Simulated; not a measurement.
Consider ZrS2 (2H monolayer).

The cell holds 3 atoms: 1 Zr and 2 S. Its edges and angles: a = 3.525 Å, b = 3.525 Å, c = 29.500 Å, α = 90.0°, β = 90.0°, γ = 120.0°. Vacuum lies along c.

```
Zr S
1.0
     3.52522    0.00000    0.00000
    -1.76261    3.05293    0.00000
     0.00000    0.00000   29.50000
Zr S
1 2
Cartesian
  0.0000 2.0353 14.7500
  1.7626 1.0176 16.3170
  1.7626 1.0176 13.1830
```

The structure was relaxed with PBEsol. The runs that relaxed it are not among those shown.

Gaps computed with an electronic-structure code without a self-energy: PBEsol 0.90 eV, PBEsol+SOC 0.89 eV, r2SCAN 1.28 eV, HSE06 1.80 eV and PBE0 2.51 eV.

**Question.** Estimate the G0W0@PBEsol gap with 6×6×1 mesh, 615 empty bands, screening to 90 eV, PAW set soft_1 files.

About 2.28 eV: on its mesh the run moves the gap from 0.98 eV by +1.30 eV. A band edge moves to another state on the way. Among the scalar-relativistic levels given, PBE0 is nearest (+0.23 eV). Bands and cutoff are finite, so the gap is not at the basis limit. The miss can reach some tenths of an eV and take either sign; the mesh is an error of its own. The mesh in the plane is coarse for a sheet; gap and any exciton binding can still move on denser ones. The many-body steps are scalar-relativistic: spin-orbit coupling is not in them.

Wall times in the study that this comes from, which may hold more runs than are used here (ZrS2, 3 atoms), all on 4 threads of Arm Neoverse V1, shared host:

| run | level | k-mesh | cutoff | empty bands | screening cutoff | frequencies | wall time |
| --- | --- | --- | --- | --- | --- | --- | --- |
| SCF and bands | PBEsol | 6×6×1 | 420 eV | – | – | – | 3.4 s |
| G0W0 | PBEsol | 6×6×1 | 420 eV | 615 | 90 eV | contour deformation | 8.5 min |
| SCF and bands | HSE06 | 6×6×1 | 420 eV | – | – | – | 59 s |
| SCF and bands | PBEsol, spin-orbit | 9×9×1 | 420 eV | – | – | – | 25 s |
| SCF and bands | r2SCAN | 9×9×1 | 500 eV | – | – | – | 7.8 s |
| SCF and bands | PBE0 | 6×6×1 | 420 eV | – | – | – | 59 s |

[Paths, hosts, dates, memory and timing lines, banners, echoed tables and standing remarks are left out of the program output.]

[Logs are printed without paths, hosts, clocks, repeated set-up lines and the standing remarks that a program may print on its own settings, such as how far it seeks lower states.]

[Runs of the session that timed out or met a known fault of the program may be left out.]

[Cells called generated may have been cut or substituted from an entry of the Crystallography Open Database or the Materials Project.]

[Hosts, paths, dates, database ids (printed as entryN), source tags and the programs' standing remarks are cut or masked in the printed files.]
